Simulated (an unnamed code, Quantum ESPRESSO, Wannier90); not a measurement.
# zigzag Mo chain, bond 2.25 Å, width 1.6 Å: Wannier functions and conductance, part 2 of 5

How many channels does the wire offer, and does a small Wannier basis get them right? The wire: zigzag Mo chain, bond 2.25 Å, width 1.6 Å.

Quantum ESPRESSO 7.5 and Wannier90 3.1.0; plane-wave DFT, PBE, GBRV ultrasoft pseudopotentials; cross-check by the unnamed code with PAW datasets.

So far. Step 2 (SCF with pw.x): The run needed 12 iterations to bring the estimated error under 1e-07 Ry; the largest force on any atom, held or free, is 0.85 eV/Å.

**4. Neighbour list from wannier90 -pp**

Level of this step: maximally localised Wannier functions and ballistic conductance; plane-wave DFT, PBE, GBRV ultrasoft pseudopotentials (Wannier90).

The .win file sets projections and windows: states in the frozen window are kept exactly, the outer window gives room to disentangle.

wan.win reads:

```
num_wann = 18
num_bands = 38
num_iter = 200
num_print_cycles = 20
conv_tol = 1e-8
conv_window = 5
guiding_centres = true
dis_num_iter = 1500
dis_conv_tol = 1e-8
dis_win_min = -10.8438
dis_win_max = 9.1562
dis_froz_max = 1.6562
search_shells = 120
fermi_energy = 0.1562

transport = true
transport_mode = bulk
one_dim_axis = z
dist_cutoff = 18.88
dist_cutoff_mode = one_dim
tran_win_min = -4.0
tran_win_max = 2.0
tran_energy_step = 0.02

bands_plot = true
bands_num_points = 96
begin kpoint_path
G 0.0 0.0 0.0 Z 0.0 0.0 0.5
end kpoint_path

begin projections
Mo:s;p;d
end projections

begin unit_cell_cart
ang
  9.0000000000 0.0000000000 0.0000000000
  0.0000000000 8.0000000000 0.0000000000
  0.0000000000 0.0000000000 3.1638584039
end unit_cell_cart

begin atoms_frac
  Mo -0.0888888889 0.0000000000 0.0000000000
  Mo 0.0888888889 0.0000000000 0.5000000000
end atoms_frac

mp_grid = 1 1 12
begin kpoints
  0.0 0.0 0.0000000000
  0.0 0.0 0.0833333333
  0.0 0.0 0.1666666667
  0.0 0.0 0.2500000000
  0.0 0.0 0.3333333333
  0.0 0.0 0.4166666667
  0.0 0.0 0.5000000000
  0.0 0.0 0.5833333333
  0.0 0.0 0.6666666667
  0.0 0.0 0.7500000000
  0.0 0.0 0.8333333333
  0.0 0.0 0.9166666667
end kpoints
```

The run is started by

```sh
$ OMP_NUM_THREADS=1 wannier90.x -pp wan > wan.pp.log
```

The program printed:

```text
+---------------------------------------------------+
             |                                                   |
             |                   WANNIER90                       |
             |                                                   |
             +---------------------------------------------------+
             |                                                   |
             |        Welcome to the Maximally-Localized         |
             |        Generalized Wannier Functions code         |
             |                             |
             |                                                   |
             |                                                   |
             |  Wannier90 Developer Group:                       |
             |    Giovanni Pizzi    (EPFL)                       |
             |    Valerio Vitale    (Cambridge)                  |
             |    David Vanderbilt  (Rutgers University)         |
             |    Nicola Marzari    (EPFL)                       |
             |    Ivo Souza         (Universidad del Pais Vasco) |
             |    Arash A. Mostofi  (Imperial College London)    |
             |    Jonathan R. Yates (University of Oxford)       |
             |                                                   |
             |  For the full list of Wannier90 3.x authors,      |
             |  please check the code documentation and the      |
             |  README on the GitHub page of the code            |
             |                                                   |
             |                                                   |
             |  Please cite                                      |
             |                                                   |
             |  [ref] "Wannier90 as a community code:            |
             |        new features and applications",            |
             |        G. Pizzi et al., J. Phys. Cond. Matt. 32,  |
             |        165902 (2020).                             |
             |            |
             |                                                   |
             |  in any publications arising from the use of      |
             |  this code. For the method please cite            |
             |                                                   |
             |  [ref] "Maximally Localized Generalised Wannier   |
             |         Functions for Composite Energy Bands"     |
             |         N. Marzari and D. Vanderbilt              |
             |         Phys. Rev. B 56 12847 (1997)              |
             |                                                   |
             |  [ref] "Maximally Localized Wannier Functions     |
             |         for Entangled Energy Bands"               |
             |         I. Souza, N. Marzari and D. Vanderbilt    |
             |         Phys. Rev. B 65 035109 (2001)             |
             |                                                   |
             |                                                   |
             | Copyright (c) 1996-2020                           |
             |        The Wannier90 Developer Group and          |
             |        individual contributors                    |
             |                                                   |
             |      Release: 3.1.0        5th March    2020      |
             |                                                   |
             | This program is free software; you can            |
             | redistribute it and/or modify it under the terms  |
             | of the GNU General Public License as published by |
             | the Free Software Foundation; either version 2 of |
             | the License, or (at your option) any later version|
             |                                                   |
             | This program is distributed in the hope that it   |
             | will be useful, but WITHOUT ANY WARRANTY; without |
             | even the implied warranty of MERCHANTABILITY or   |
             | FITNESS FOR A PARTICULAR PURPOSE. See the GNU     |
             | General Public License for more details.          |
             |                                                   |
             | You should have received a copy of the GNU General|
             | Public License along with this program; if not,   |
             | write to the Free Software Foundation, Inc.,      |
             | 675 Mass Ave, Cambridge, MA 02139, USA.           |
             |                                                   |
             +---------------------------------------------------+
[date or host left out]
             +---------------------------------------------------+

 ******************************************************************************
 * -> Using CODATA 2006 constant values                                       *
 *    (                      *
 * -> Using Bohr value from CODATA                                            *
 ******************************************************************************

 Running in serial (with parallel executable)

                                    ------
                                    SYSTEM
                                    ------

                              Lattice Vectors (Ang)
                    a_1     9.000000   0.000000   0.000000
                    a_2     0.000000   8.000000   0.000000
                    a_3     0.000000   0.000000   3.163858

                   Unit Cell Volume:     227.79781  (Ang^3)

                        Reciprocal-Space Vectors (Ang^-1)
                    b_1     0.698132   0.000000   0.000000
                    b_2     0.000000   0.785398   0.000000
                    b_3     0.000000   0.000000   1.985925

 *----------------------------------------------------------------------------*
 |   Site       Fractional Coordinate          Cartesian Coordinate (Ang)     |
 +----------------------------------------------------------------------------+
 | Mo   1  -0.08889   0.00000   0.00000   |   -0.80000   0.00000   0.00000    |
 | Mo   2   0.08889   0.00000   0.50000   |    0.80000   0.00000   1.58193    |
 *----------------------------------------------------------------------------*
                                ------------
                                K-POINT GRID
                                ------------

             Grid size =  1 x  1 x 12      Total points =   12

 *---------------------------------- MAIN ------------------------------------*
 |  Number of Wannier Functions               :                18             |
[...]
|  Iterations before starting guiding centres:                 0             |
 |  Iterations between using guiding centres  :                 1             |
 *----------------------------------------------------------------------------*
 *------------------------------- DISENTANGLE --------------------------------*
 |  Using band disentanglement                :                 T             |
 |  Total number of iterations                :              1500             |
 |  Mixing ratio                              :             0.500             |
 |  Convergence tolerence                     :         1.000E-08             |
 |  Convergence window                        :                 3             |
 *----------------------------------------------------------------------------*
 *-------------------------------- PLOTTING ----------------------------------*
 |  Plotting interpolated bandstructure       :                 T             |
 |   Number of K-path sections                :                 1             |
 |   Divisions along first K-path section     :                96             |
 |   Output format                            :           gnuplot             |
 |   Output mode                              :               s-k             |
 *----------------------------------------------------------------------------*
 |   K-space path sections:                                                   |
 |    From: G       0.000  0.000  0.000     To: Z       0.000  0.000  0.500   |
 *----------------------------------------------------------------------------*
 *------------------------------- TRANSPORT ----------------------------------*
 |  Transport mode                            :              bulk             |
 |   Hamiltonian from external files          :                 F             |
 |   System extended in                       :                 z             |
 |   Centre of the unit cell to which WF are translated (fract. coords):      |
 |                                       0.000000,    0.000000,    0.000000   |
 |  Fermi energy (eV)                         :             0.156             |
 *----------------------------------------------------------------------------*

 *---------------------------------- K-MESH ----------------------------------*
 +----------------------------------------------------------------------------+
 |                    Distance to Nearest-Neighbour Shells                    |
 |                    ------------------------------------                    |
 |          Shell             Distance (Ang^-1)          Multiplicity         |
 |          -----             -----------------          ------------         |
 |             1                   0.165494                      2            |
 |             2                   0.330987                      2            |
 |             3                   0.496481                      2            |
 |             4                   0.661975                      2            |
 |             5                   0.698132                      2            |
 |             6                   0.717479                      4            |
 |             7                   0.772619                      4            |
 |             8                   0.785398                      2            |
 |             9                   0.802645                      4            |
 |            10                   0.827469                      2            |
 |            11                   0.852293                      4            |
 |            12                   0.856669                      4            |
 |            13                   0.929163                      4            |
 |            14                   0.962080                      4            |
 |            15                   0.992962                      2            |
 |            16                   1.027162                      4            |
[...]
|           113                   2.294237                      4            |
 |           114                   2.303306                      8            |
 |           115                   2.316912                      2            |
 |           116                   2.317858                      4            |
 |           117                   2.324420                      8            |
 |           118                   2.332713                      8            |
 |           119                   2.356194                      2            |
 |           120                   2.361999                      4            |
 +----------------------------------------------------------------------------+
 | The b-vectors are chosen automatically                                     |
 | SVD found small singular value, Rejecting this shell and trying the next   |
 | SVD found small singular value, Rejecting this shell and trying the next   |
 | The following shells are used:   1,  5,  8                                 |
 +----------------------------------------------------------------------------+
 |                        Shell   # Nearest-Neighbours                        |
 |                        -----   --------------------                        |
 |                          1               2                                 |
 |                          5               2                                 |
 |                          8               2                                 |
 +----------------------------------------------------------------------------+
 | Completeness relation is fully satisfied [Eq. (B1), PRB 56, 12847 (1997)]  |
 +----------------------------------------------------------------------------+
 |                  b_k Vectors (Ang^-1) and Weights (Ang^2)                  |
 |                  ----------------------------------------                  |
 |            No.         b_k(x)      b_k(y)      b_k(z)        w_b           |
 |            ---        --------------------------------     --------        |
 |             1         0.000000    0.000000    0.165494    18.256051        |
 |             2         0.000000    0.000000   -0.165494    18.256051        |
 |             3         0.698132    0.000000    0.000000     1.025877        |
 |             4        -0.698132    0.000000    0.000000     1.025877        |
 |             5         0.000000    0.785398    0.000000     0.810569        |
 |             6         0.000000   -0.785398    0.000000     0.810569        |
 +----------------------------------------------------------------------------+
 |                           b_k Directions (Ang^-1)                          |
 |                           -----------------------                          |
 |            No.           x           y           z                         |
 |            ---        --------------------------------                     |
 |             1         0.000000    0.000000    0.165494                     |
 |             2         0.698132    0.000000    0.000000                     |
 |             3         0.000000    0.785398    0.000000                     |
 +----------------------------------------------------------------------------+

 *============================================================================*

 Starting a new Wannier90 calculation ...

 Exiting... wan.nnkp written.
```

**5. Overlaps and projections**

pw2wannier90.x computes the overlaps between neighbouring k-points and the projections.

wan.p2w.in reads:

```
&inputpp
  prefix = 'nscf'
  outdir = './out'
  seedname = 'wan'
  write_mmn = .true.
  write_amn = .true.
  write_unk = .false.
/
```

The run is started by

```sh
$ OMP_NUM_THREADS=1 mpirun -n 2 pw2wannier90.x -in wan.p2w.in > wan.p2w.out
```

The program printed:

```text
[banner, memory and clock lines left out]
Program PW2WANNIER v.7.5 starts

          URL

     Reading nscf_save data

     ./out/nscf.save/

     IMPORTANT: XC functional enforced from input :
     Exchange-correlation= PBE
                           (   1   4   3   4   0   0   0)
     Any further DFT definition will be discarded
     Please, verify this is what you really want

     Check: negative core charge=   -0.000002

     negative rho (up, down):  1.931E-03 0.000E+00
     Reading collected, re-writing distributed wavefunctions

      Spin CASE ( default = unpolarized )

  Wannier mode is: standalone

  -----------------
  *** Reading nnkp
  -----------------

  Checking info from wannier.nnkp file

  - Real lattice is ok
  - Reciprocal lattice is ok
  - K-points are ok
  - Number of wannier functions is ok ( 18)
  - All guiding functions are given

  Projections:
   -0.088890    0.000000    0.000000  0  1  1    1.000000
   -0.088890    0.000000    0.000000  1  1  1    1.000000
   -0.088890    0.000000    0.000000  1  2  1    1.000000
   -0.088890    0.000000    0.000000  1  3  1    1.000000
   -0.088890    0.000000    0.000000  2  1  1    1.000000
   -0.088890    0.000000    0.000000  2  2  1    1.000000
   -0.088890    0.000000    0.000000  2  3  1    1.000000
   -0.088890    0.000000    0.000000  2  4  1    1.000000
   -0.088890    0.000000    0.000000  2  5  1    1.000000
    0.088890    0.000000    0.175770  0  1  1    1.000000
    0.088890    0.000000    0.175770  1  1  1    1.000000
    0.088890    0.000000    0.175770  1  2  1    1.000000
    0.088890    0.000000    0.175770  1  3  1    1.000000
    0.088890    0.000000    0.175770  2  1  1    1.000000
    0.088890    0.000000    0.175770  2  2  1    1.000000
    0.088890    0.000000    0.175770  2  3  1    1.000000
    0.088890    0.000000    0.175770  2  4  1    1.000000
    0.088890    0.000000    0.175770  2  5  1    1.000000

  Reading data about k-point neighbours

  All neighbours are found

  Opening pp-files

  *** Compute  A projections

  Number of local k points =       12
       1       2       3       4       5       6       7       8       9      10
      11      12
  AMN calculated

  ---------------
  *** Compute  M
  ---------------

  Number of local k points =       12
       1       2       3       4       5       6       7       8       9      10
      11      12
  MMN calculated

  *** Orbital terms are not computed

  *** SHC terms are not computed

  ----------------
  *** Write bands
  ----------------

  *** Plot info is not printed

  *** Parity info is not printed

  ------------
  *** Stop pp
  ------------

     Internal routines:
```

(Continued in part 3 of 5.)

[Logs are printed without paths, hosts, clocks, repeated set-up lines and the standing remarks that a program may print on its own settings, such as how far it seeks lower states.]

[Hosts, paths, dates, database ids (printed as entryN), source tags and the programs' standing remarks are cut or masked in the printed files.]

[Maps of the electrostatic potential energy from the unnamed code leave out the sawtooth potential of an applied field or a dipole correction, so their vacuum need not be flat; planar profiles and work functions include it.]
